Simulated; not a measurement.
# 4-layer 1T-CoClBr (AA) in a perpendicular field, part 2 of 5

What dipole does a perpendicular field induce in the 4-layer 1T-CoClBr (AA), and does the gap follow? A positive field points along +c.

Plane-wave DFT, PBE+U-D3(BJ), built-in PAW.

So far. Step 2 (Relaxing the slab): The lattice constant a goes from 3.635 to 3.657 Å.

In doubt: warnings of the run leave room for a lower electronic state, so energies may not be the lowest and differences between runs may mislead.

## 3. Atoms held, field 0

A sawtooth potential applies the field, turning back in the middle of the vacuum. With the dipole correction the typed value is the field outside the slab. The induced dipole is small, so the SCF threshold is tight.

The cell differs from the one that the last finished run ended in (c 66.624 → 38.572 Å).

The input, input.yaml:

```yaml
crystal:
  lattice:
    - [3.6572723606, 0.0, 0.0]
    - [-1.8286361803, 3.1672907729, 0.0]
    - [0.0, 0.0, 38.5723846253]
  atoms:
    - { symbol: Br, position: [0.6666666667, 0.3333333333, 0.2333275499], spin: 0.14 }
    - { symbol: Co, position: [0.0, 0.0, 0.2721195726], spin: 2.59 }
    - { symbol: Cl, position: [0.3333333333, 0.6666666667, 0.3051780353], spin: 0.12 }
    - { symbol: Br, position: [0.6666666667, 0.3333333333, 0.38728762], spin: 0.14 }
    - { symbol: Co, position: [0.0, 0.0, 0.4259296931], spin: 2.59 }
    - { symbol: Cl, position: [0.3333333333, 0.6666666667, 0.4589790242], spin: 0.12 }
    - { symbol: Br, position: [0.6666666667, 0.3333333333, 0.540935165], spin: 0.14 }
    - { symbol: Co, position: [0.0, 0.0, 0.579569276], spin: 2.59 }
    - { symbol: Cl, position: [0.3333333333, 0.6666666667, 0.612624262], spin: 0.12 }
    - { symbol: Br, position: [0.6666666667, 0.3333333333, 0.6947594294], spin: 0.14 }
    - { symbol: Co, position: [0.0, 0.0, 0.7334092333], spin: 2.59 }
    - { symbol: Cl, position: [0.3333333333, 0.6666666667, 0.7666724501], spin: 0.12 }
magnetization:
  spin_polarized: true
kpoints:
  mp_grid: { grid: [18, 18, 1] }
  band_path:
    path: [[0, 0, 0], [0.5, 0, 0], [0.33333333, 0.33333333, 0], [0, 0, 0]]
    npoints: 16
hamiltonian:
  xc: pbe
  dispersion: d3bj
  hubbard: { sites: [{ species: Co, l: d, u_eff: 3.0 }] }
scf:
  occupations: { method: fermi_dirac, width: 0.05 }
  convergence: { dr2_threshold: 1.0e-10 }
efield:
  axis: 3
  dipole_correction: true
  ramp_position: 0.97
  ramp_width: 0.06
  amplitude: 0
output:
  dos: { projected: true, e_range: [-6, 5] }
  bader: true
  write_potential: true
  write_density: true
  volumetric_format: npy
  elf: true
```

Launch:

```sh
$ dft run input.yaml --threads 8 --pin off --max-ram 12288MiB --backend cpu --events-out ev --progress --plain --runs-dir out
```

Numbers of over 12 decimals in the logs are rounded to 6 here.

What it wrote:

```text
[...]
Crystal: 12 atoms, lattice volume = 446.809 Å³
Basis set: ecut = 420 eV, 8637 PW (Γ)
Bands: 82, of which v1, the nominal top of the filled ones, is band 62 counted from 1 (61 counted from 0)
Symmetry: 6 space group operations
k-points: 37 of 324 (time reversal used)
[...]
Starting moments: Σ|m| = 11.4 μB on 12 of 12 sites
[...]
SCF iter   1: F=—  HF=-35954.857385 eV  |F-HF|=—  |Δ(HF+E_count)|=         —  Δρ=2.50e-2 (↑2.50e-2 ↓2.25e-2)  dr2=6.27e0  dr2_m=5.68e-1  M=11.977 μB ∫|m|=11.987 μB  β_m=0.30  ethr=3.10e-3  p=-0.000 e·Å  D=-5.78e-8 V/Å  ΔV_dip=0.00 eV  dr2_dipole=2.24e-1  V_vac-E_F(+/−)=7.05/7.05 eV  ⟨swp⟩=11.0  Hψ=31233  notcnv=0  defer=67
efield: sawtooth ramp at fractional position 0.9700 (set: `efield.ramp_position`, or a place that a band, a saddle search or an elastic batch's reference lends), width 0.0600; the density the first Hamiltonian is built on has a dipole p = -0.000 e·Å; the dipole correction subtracts the counter field D = -5.78e-8 V/Å, which shifts the + side's vacuum level by +0.00 eV against the − side's; the planar-averaged density in the ramp window peaks in size at 1.1e-6 e/Å³
[...]
SCF iter   2: F=—  HF=-35955.278732 eV  |F-HF|=—  |Δ(HF+E_count)|=   4.21e-1  Δρ=2.63e-2 (↑1.01e-2 ↓2.63e-2)  dr2=2.47e0  dr2_m=1.05e0  M=12.000 μB ∫|m|=12.024 μB  β_m=1.00  ethr=3.10e-3  p=-0.000 e·Å  D=-5.00e-8 V/Å  ΔV_dip=0.00 eV  dr2_dipole=5.36e-2  V_vac-E_F(+/−)=6.37/6.37 eV  ⟨swp⟩=2.1  Hψ=9499  notcnv=0  defer=658  κ⁻¹=1.0e0(r=1)
[...]
SCF iter  20: F=—  HF=-39014.183787 eV  |F-HF|=—  |Δ(HF+E_count)|=    3.04e3  Δρ=4.98e-1 (↑4.32e-1 ↓4.98e-1)  dr2=1.68e5  dr2_m=4.80e1  M=5.597 μB ∫|m|=5.698 μB  β_m=1.20  ethr=1.99e-3  p=6.883 e·Å  D=2.79e0 V/Å  ΔV_dip=-107.53 eV  dr2_dipole=2.31e5  V_vac-E_F(+/−)=-20.13/87.40 eV  ⟨swp⟩=45.9  Hψ=242841  notcnv=193  defer=1119  κ⁻¹=1.0e0(r=1)
density mixer auto → broyden: no gap read (density of states about μ 1.03 of a free-electron gas's, 92 screened modes)
SCF iter  21: F=—  HF=-37077.922703 eV  |F-HF|=—  |Δ(HF+E_count)|=    1.94e3  Δρ=4.36e-1 (↑3.17e-1 ↓4.36e-1)  dr2=3.89e4  dr2_m=6.85e1  M=0.808 μB ∫|m|=1.528 μB  β_m=1.20  ethr=1.99e-3  p=0.096 e·Å  D=3.89e-2 V/Å  ΔV_dip=-1.50 eV  dr2_dipole=9.18e2  V_vac-E_F(+/−)=28.49/30.15 eV  ⟨swp⟩=36.0  Hψ=178110  notcnv=1  defer=691  κ⁻¹=2.1e-2(r=2)
[...]
SCF iter  71: F=-35960.723893 eV  HF=-35960.723893 eV  |F-HF|=3.64e-11  |Δ(HF+E_count)|=  1.60e-10  Δρ=8.67e-9 (↑7.82e-9 ↓8.67e-9)  dr2=8.69e-13  dr2_m=2.88e-14  M=12.000 μB ∫|m|=12.103 μB  ethr=1.00e-12  p=-0.044 e·Å  D=-1.77e-2 V/Å  ΔV_dip=0.68 eV  dr2_dipole=1.34e-14  V_vac-E_F(+/−)=6.12/5.44 eV  ⟨swp⟩=26.9  Hψ=43574  notcnv=0
SCF 1 converged in 71 iterations: F = -35960.723893 eV  dr2 = 8.69e-13
[...]
Symmetry: 2 space group operations
k-points: 91 of 324 (time reversal used)
[...]
SCF iter   1: F=—  HF=-35960.723893 eV  |F-HF|=—  |Δ(HF+E_count)|=         —  Δρ=5.32e-8 (↑4.21e-8 ↓5.32e-8)  dr2=1.34e-11  dr2_m=1.29e-12  M=12.000 μB ∫|m|=12.103 μB  ethr=1.00e-12  p=-0.044 e·Å  D=-1.77e-2 V/Å  ΔV_dip=0.68 eV  dr2_dipole=1.27e-14  V_vac-E_F(+/−)=6.12/5.44 eV  ⟨swp⟩=1.8  Hψ=65761  notcnv=0
efield: sawtooth ramp at fractional position 0.9700 (kept from the solve that this one continues, or follows in the run), width 0.0600; the density the first Hamiltonian is built on has a dipole p = -0.044 e·Å; the dipole correction subtracts the counter field D = -1.77e-2 V/Å, which shifts the + side's vacuum level by +0.68 eV against the − side's; the planar-averaged density in the ramp window peaks in size at 4.3e-7 e/Å³
[...]
SCF iter   2: F=-35960.723893 eV  HF=-35960.723893 eV  |F-HF|=1.16e-10  |Δ(HF+E_count)|=  2.18e-11  Δρ=3.06e-8 (↑1.23e-8 ↓3.06e-8)  dr2=5.83e-12  dr2_m=6.93e-13  M=12.000 μB ∫|m|=12.103 μB  ethr=1.00e-12  p=-0.044 e·Å  D=-1.77e-2 V/Å  ΔV_dip=0.68 eV  dr2_dipole=2.88e-13  V_vac-E_F(+/−)=6.12/5.44 eV  ⟨swp⟩=1.0  Hψ=39747  notcnv=0
SCF 2 converged in 2 iterations: F = -35960.723893 eV  dr2 = 5.83e-12
WARN: an SCF from ferrimagnetic starting moments (0.14, -2.62, 0.12, 0.14, 2.62, 0.12, 0.14, -2.62, 0.12, 0.14, 2.62, 0.12 Bohr magnetons, atom by atom) was not made, by what the run has read of turns of its moments that order reads lower: the deck asks for what bars it, or types moments that do (magnetization.spin_polarized, in the input reference, names some of the keys), or the run goes by scf.lower_state_search: light, the default, which as a rule tries one only behind a close that has lost an order of both signs, or on which an open d or half-filled 4f shell of a PAW file has lost a moment that was set nearer to Hund's than to what is left; [rest of the remark cut]
[...]
this state was not tested for a lower state beside it, because the mixer in use, unlike msr1, does not test its closes by its own steps (another_mixer; see scf.mixing.algorithm and scf.lower_state_search)
NSCF: frozen V_eff on 49 k-points
[...]
SCF converged after 71 iterations
Magnetization: 12.0000 μB (68.0000 up, 56.0000 down)
Absolute magnetization: 12.0924 μB (∫|ρ↑−ρ↓|, with the PAW one-centre terms)
[...]
Per-site moments (μB) at R_I (Å): [(0.136229, 1.067528), (2.589150, 1.017508), (0.120417, 1.017508), (0.137490, 1.066150), (2.588139, 1.017433), (0.120950, 1.017433), (0.137492, 1.066077), (2.588165, 1.017479), (0.120932, 1.017479), (0.136646, 1.066221), (2.590884, 1.019196), (0.118886, 1.019196)]
Free energy (F): -35960.723893 eV
[...]
Internal energy: -35960.723893 eV  (E = F + TS)
E sigma→0 (E₀):  -35960.723893 eV
Entropy (-TS):   -0.000000 eV (-0.000 meV/atom)
Fermi energy:    1.287829 eV
Dipole field:    D = -0.017656 V/Å  (p = -0.043595 e·Å, saw-weighted, corrected)
Work function:   Φ+ = 6.1249 eV   Φ− = 5.4439 eV
Levels:          The Fermi level and band energies are counted from a zero that moves with the ramp; work functions are not
[...]
--- Band table (eV; the first three rows and the last of 74) ---
  k-point 0 ↑: bands = [... 58 lower, -0.5998, -0.4976, 0.1134, 0.1134, 0.2619, 0.2619, 0.4322, 0.4322, ... 16 higher]
  k-point 1 ↑: bands = [... 58 lower, -0.6186, -0.4748, -0.0124, 0.0946, 0.1407, 0.2437, 0.3110, 0.4139, ... 16 higher]
  k-point 2 ↑: bands = [... 58 lower, -0.6776, -0.4594, -0.3294, -0.1606, 0.0103, 0.0458, 0.1812, 0.1966, ... 16 higher]
  k-point 36 ↓: bands = [... 58 lower, 2.4056, 2.5449, 2.5887, 2.6811, 2.7229, 2.8633, 2.8953, 3.0366, ... 16 higher]
Occupation matrices written to <dir>
--- Bader charges: 12 sites ---
  site symbol  charge [e]  shift [e]    m [muB]
     0     Br     -0.5015     0.0028     0.1999
     1     Co      1.0951     0.0056     2.6378
     2     Cl     -0.5970     0.0028     0.1633
     3     Br     -0.4971     0.0029     0.1992
     4     Co      1.0940     0.0056     2.6368
     5     Cl     -0.5969     0.0028     0.1640
     6     Br     -0.4970     0.0029     0.1992
     7     Co      1.0940     0.0056     2.6368
     8     Cl     -0.5969     0.0028     0.1640
     9     Br     -0.4975     0.0029     0.1981
    10     Co      1.0955     0.0056     2.6389
    11     Cl     -0.5947     0.0028     0.1620
  estimated error of the sums over rays = 4.9e-4 e
```

It took 8.2 min on 8 threads of Arm Neoverse V2, shared host; peak memory 5.1 GiB; 64 min of CPU time.

This step gave:

| Item | Value |
| --- | --- |
| dipole along the normal | -0.04360 e·Å |
| gap along the path | 1.463 eV |
| step between the vacuum levels | 0.6810 eV |
| ionisation energy, upper face | 6.803 eV |
| electron affinity, upper face | 5.340 eV |
| ionisation energy, lower face | 6.122 eV |
| gap, the smaller of path and mesh | 1.463 eV |

Running mean over a fixed 2.7 Å (it still follows the layers) of the planar mean; the ramp of the sawtooth is left out. The electron's electrostatic potential energy less the Fermi level by z:

```csv
z (Å),electron's electrostatic potential energy less the Fermi level (eV)
4,5.44
5,5.44
6,5.41
7,4.72
8,-0.159
9,-4.22
10,-7.16
11,-5.80
12,-2.01
13,1.49
14,-0.560
15,-4.41
16,-6.99
17,-5.53
18,-1.51
19,1.72
20,-0.677
21,-4.60
22,-6.75
23,-5.21
24,-0.988
25,1.96
26,-0.743
27,-4.74
28,-6.47
29,-4.86
30,-0.419
31,3.80
32,6.01
33,6.12
34,6.12
35,6.12
```

The density of states has structure finer than the step of the table below, so its rows give means over 0.25 eV, whole bins alone (the curve runs from -6 to 2.77 eV). Peaks (eV: height): total -5.780: 23.8, -5.640: 24.8, -3.490: 23.4, -3.270: 22.3, -2.800: 21.3, -1.530: 21.4, -1.180: 26.4; up -5.920: 19.4, -5.780: 22.2, -5.640: 22.3, -4.240: 14.2, -4.070: 15.3, -3.900: 14.3, -1.180: 26.4; down -2.800: 14.9, 1.250: 15.0, 1.310: 14.9, 1.390: 16.5, 1.500: 15.7, 1.580: 15.1, 1.660: 15.0.

Density of states against energy, zero at the Fermi level of the run, which the smearing sets inside the gap; means over each step; values in states/eV a cell:

```csv
energy (eV),total,up,down
-5.75,20.1,18.3,1.83
-5.50,15.2,11.8,3.33
-5.25,11.5,7.24,4.21
-5.00,11.5,5.35,6.12
-4.75,12.6,6.33,6.22
-4.50,14.1,8.17,5.93
-4.25,12.6,8.79,3.80
-4.00,14.0,9.52,4.49
-3.75,14.9,6.61,8.34
-3.50,17.4,7.08,10.3
-3.25,18.7,7.61,11.1
-3.00,17.5,7.42,10.1
-2.75,16.1,6.47,9.65
-2.50,14.2,4.73,9.51
-2.25,12.7,3.97,8.74
-2.00,15.0,4.94,10.1
-1.75,14.8,6.91,7.87
-1.50,14.5,8.94,5.52
-1.25,9.76,9.48,0.278
-1.00,3.50,3.50,0
-0.75,0.700,0.700,0
-0.50,0,0,0
-0.25,0,0,0
0.00,0,0,0
0.25,0,0,0
0.50,0,0,0
0.75,2.38,0,2.38
1.00,6.99,0,6.99
1.25,9.91,0,9.91
1.50,12.9,0,12.9
1.75,10.7,0,10.7
2.00,6.13,0,6.13
2.25,0.0456,0,0.0456
2.50,0,0,0
```

Projected DOS per atom over height of the atomic layer and energy from the Fermi level. Layers: Br Co Cl Br Co Cl Br Co Cl Br Co Cl from below.

Values in states/eV, 22 rows by 12 columns, each cell a mean:
```
0.00 0.00 0.00 0.00 0.00 0.00 0.00 0.00 0.00 0.00 0.00 0.00
0.00 0.00 0.00 0.00 0.00 0.00 0.00 0.03 0.00 0.14 0.96 0.10
0.02 0.15 0.02 0.24 1.60 0.18 0.46 3.26 0.35 0.38 3.00 0.31
0.48 3.68 0.38 0.28 2.38 0.24 0.09 1.65 0.09 0.03 2.42 0.03
0.05 1.90 0.04 0.03 2.39 0.03 0.01 1.44 0.01 0.00 0.00 0.00
0.00 0.64 0.00 0.00 0.00 0.00 0.00 0.00 0.00 0.00 0.00 0.00
0.00 0.00 0.00 0.00 0.00 0.00 0.00 0.00 0.00 0.00 0.00 0.00
0.00 0.00 0.00 0.00 0.00 0.00 0.00 0.00 0.00 0.00 0.00 0.00
0.00 0.00 0.00 0.00 0.00 0.00 0.00 0.00 0.00 0.15 0.02 0.02
0.04 0.01 0.01 0.27 0.04 0.05 0.86 0.16 0.24 1.29 0.27 0.44
1.04 0.20 0.33 1.46 0.33 0.64 1.93 0.56 0.85 2.37 1.20 0.94
2.09 0.85 0.90 2.28 1.25 0.85 1.64 1.20 0.73 1.06 0.88 0.87
1.33 1.01 0.67 0.98 0.96 0.91 1.10 1.37 1.14 1.18 1.41 1.29
1.29 1.48 1.29 1.26 1.31 1.17 1.26 0.98 1.15 1.40 1.26 1.42
1.34 1.04 1.07 1.43 1.40 1.38 1.58 1.55 1.60 1.72 1.38 1.92
1.68 1.43 1.76 1.64 1.30 1.84 1.43 1.18 1.83 0.88 1.08 1.58
1.28 1.14 1.77 0.87 1.16 1.53 0.61 1.45 1.25 0.52 1.88 0.99
0.51 1.57 1.09 0.46 1.88 0.96 0.48 2.05 0.91 0.67 1.58 0.92
0.51 1.90 0.91 0.72 1.54 1.01 1.00 1.14 1.27 1.01 1.05 1.23
1.12 1.19 1.42 0.93 1.00 1.19 0.63 0.86 0.91 0.56 1.27 0.80
0.46 0.95 0.82 0.56 1.44 0.85 0.59 2.13 0.82 0.53 2.98 0.74
0.56 2.52 0.81 0.52 3.23 0.79 0.55 4.33 1.10 0.42 3.00 0.76
```
Columns: height of the atomic layer (Å) from 9 to 29.6 (not evenly spaced); rows upwards: energy from the Fermi level (eV) from -5.96 to 2.77.

Projected DOS per atom, spin up over height of the atomic layer and energy from the Fermi level. Layers: Br Co Cl Br Co Cl Br Co Cl Br Co Cl from below.

Ten even steps from '_' (0.00 states/eV) to '@' (4.28 states/eV), each cell a mean:
```
________________________
________________________
________________________
________________________
________________________
________________________
________________________
________________________
________________________
____________::____--__..
::____--__..--__..--__..
::__..::__....__________
..________..____..____..
____..____....__....__::
..__....__::..__::....::
..__::....::..........__
__........__..::____==..
__--____==____==____--__
__==____--____::____....
__::..__..____..____::__
__..____::____==____**..
__++____##....@@::__##..
```
Columns: height of the atomic layer (Å) from 9 to 29.6 (not evenly spaced); rows upwards: energy from the Fermi level (eV) from -5.96 to 2.77.

Projected DOS per atom, spin down over height of the atomic layer and energy from the Fermi level. Layers: Br Co Cl Br Co Cl Br Co Cl Br Co Cl from below.

Values in states/eV, 22 rows by 12 columns, each cell a mean:
```
0.00 0.00 0.00 0.00 0.00 0.00 0.00 0.00 0.00 0.00 0.00 0.00
0.00 0.00 0.00 0.00 0.00 0.00 0.00 0.03 0.00 0.14 0.96 0.10
0.02 0.15 0.02 0.24 1.60 0.18 0.46 3.26 0.35 0.38 3.00 0.31
0.48 3.68 0.38 0.28 2.38 0.24 0.09 1.65 0.09 0.03 2.42 0.03
0.05 1.90 0.04 0.03 2.39 0.03 0.01 1.44 0.01 0.00 0.00 0.00
0.00 0.64 0.00 0.00 0.00 0.00 0.00 0.00 0.00 0.00 0.00 0.00
0.00 0.00 0.00 0.00 0.00 0.00 0.00 0.00 0.00 0.00 0.00 0.00
0.00 0.00 0.00 0.00 0.00 0.00 0.00 0.00 0.00 0.00 0.00 0.00
0.00 0.00 0.00 0.00 0.00 0.00 0.00 0.00 0.00 0.00 0.00 0.00
0.00 0.00 0.00 0.00 0.00 0.00 0.00 0.00 0.00 0.00 0.00 0.00
0.00 0.00 0.00 0.01 0.00 0.01 0.52 0.21 0.15 1.05 0.85 0.26
0.83 0.52 0.22 1.22 0.98 0.36 0.93 1.02 0.34 0.72 0.80 0.47
0.63 0.83 0.30 0.61 0.86 0.46 0.79 1.28 0.60 0.81 1.28 0.56
0.92 1.39 0.69 0.89 1.17 0.52 0.78 0.78 0.38 0.83 0.98 0.51
0.82 0.81 0.30 0.84 1.09 0.47 0.95 1.15 0.65 1.07 0.92 1.02
0.98 1.01 0.76 1.01 0.81 0.98 0.92 0.72 1.22 0.45 0.53 1.21
0.87 0.70 1.28 0.42 0.48 1.17 0.16 0.30 0.91 0.13 0.16 0.57
0.09 0.22 0.74 0.13 0.15 0.55 0.21 0.15 0.51 0.44 0.18 0.63
0.26 0.15 0.52 0.47 0.20 0.69 0.69 0.26 0.89 0.66 0.28 0.80
0.77 0.30 0.99 0.59 0.26 0.78 0.37 0.24 0.58 0.29 0.27 0.49
0.23 0.24 0.52 0.27 0.27 0.53 0.25 0.26 0.46 0.16 0.16 0.23
0.20 0.24 0.41 0.14 0.15 0.23 0.05 0.05 0.08 0.00 0.00 0.00
```
Columns: height of the atomic layer (Å) from 9 to 29.6 (not evenly spaced); rows upwards: energy from the Fermi level (eV) from -5.96 to 2.77.

Deep bands are left out, so band numbers here count from the lowest band kept and differ from the log's. Electronic bands along the path, in eV, zero at the Fermi level of the run, which the smearing sets inside the gap; # counts the bands kept:

| point | up #29 | up #30 | up #31 | up #32 | down #30 | down #31 | down #32 | down #33 |
| --- | --- | --- | --- | --- | --- | --- | --- | --- |
| Γ | -0.86 | -0.86 | -0.68 | -0.68 | 0.83 | 0.99 | 1.16 | 1.34 |
| halfway | -1.38 | -1.22 | -1.05 | -0.87 | 0.92 | 1.08 | 1.25 | 1.29 |
| M | -1.29 | -1.26 | -1.11 | -0.93 | 0.81 | 0.97 | 1.14 | 1.32 |
| halfway | -1.50 | -1.46 | -1.31 | -1.19 | 0.80 | 0.96 | 1.13 | 1.25 |
| K | -1.63 | -1.52 | -1.42 | -1.18 | 0.79 | 0.95 | 1.12 | 1.26 |
| halfway | -1.55 | -1.40 | -1.23 | -1.20 | 0.92 | 1.08 | 1.25 | 1.29 |
| Γ | -0.86 | -0.86 | -0.68 | -0.68 | 0.83 | 0.99 | 1.16 | 1.34 |

Spin density in the ca plane at fractional y = 0.000, with atoms of Co within 0.2 Å of it.

Ten even steps from '0' (0.00 × 1e0 e/Å³) to '9' (7.67 × 1e0 e/Å³), each cell a mean:
```
00000000000000000001440000000000000035100000
00000000000000000000000000000000000000000000
00000000000000000000000000000000000000000000
00000000000000000000000000000000000000000000
00000000000000000000000000000000000000000000
00000000000000000000000000000000000000000000
00000000000000000000000000000000000000000000
00000000000000000000000000000000000000000000
00000000000000000000110000000000000012000000
00000000000000000002871000000000000169200000
```
Columns run along c (16.0 Å, from fractional 0.08 to 0.50 of the cell), rows up along a (3.7 Å). Atoms in or near the plane, at fractional coordinates: Co at (0.27, 0.00), Co at (0.43, 0.00).

Electrostatic potential energy in the ca plane at fractional y = 0.000, with atoms of Co within 0.2 Å of it. With pseudopotentials it is smooth inside the atoms' cores, unlike the true potential.

Ten even steps from '0' (-50 eV) to '9' (7 eV), each cell a mean:
```
99999999999999999861002799999999997300068999
99999999999999999985236899999999998632489999
99999999999999999998778999999999999887899999
99999999999999998899999999999999889999999999
99999999999999988899999989999999888999998999
99999999999999998899999999999999888999999999
99999999999999999998889999999999999988899999
99999999999999999987557899999999998765789999
99999999999999999973003799999999998410278999
99999999999999999850001689999999997200058999
```
Columns run along c (16.0 Å, from fractional 0.08 to 0.50 of the cell; values clipped at the 3rd and 97th percentile), rows up along a (3.7 Å). Atoms in or near the plane, at fractional coordinates: Co at (0.27, 0.00), Co at (0.43, 0.00).

Valence density in the ca plane at fractional y = 0.000, with atoms of Co within 0.2 Å of it. It is the smooth field of the valence electrons, not physical close to the nuclei.

Ten steps, logarithmic in the rise over the least value, from '0' (0 e/Å³) to '9' (41 e/Å³), each cell a mean:
```
00000000000000000015884100000000001478620000
00000000000000000012442000000000000244310000
00000000000000000001111000000000000111100000
00000000000000001110000110000000111000011100
00000000000000011110000111000001111000011100
00000000000000011110000111000000111000011100
00000000000000001100000100000000111000001000
00000000000000000011221000000000000122110000
00000000000000000014663100000000001367410000
00000000000000000026995100000000001489620000
```
Columns run along c (16.0 Å, from fractional 0.08 to 0.50 of the cell), rows up along a (3.7 Å). Atoms in or near the plane, at fractional coordinates: Co at (0.27, 0.00), Co at (0.43, 0.00).

The gap is 1.46 eV, with the valence edge 6.80 eV and the conduction edge 5.34 eV under the upper vacuum level.

(Continued in part 3 of 5.)

[Logs are printed without paths, hosts, clocks, repeated set-up lines and the standing remarks that a program may print on its own settings, such as how far it seeks lower states.]

[Hosts, paths, dates, database ids (printed as entryN), source tags and the programs' standing remarks are cut or masked in the printed files.]

[Maps of the electrostatic potential energy from the program leave out the sawtooth potential of an applied field or a dipole correction, so their vacuum need not be flat; planar profiles and work functions include it.]
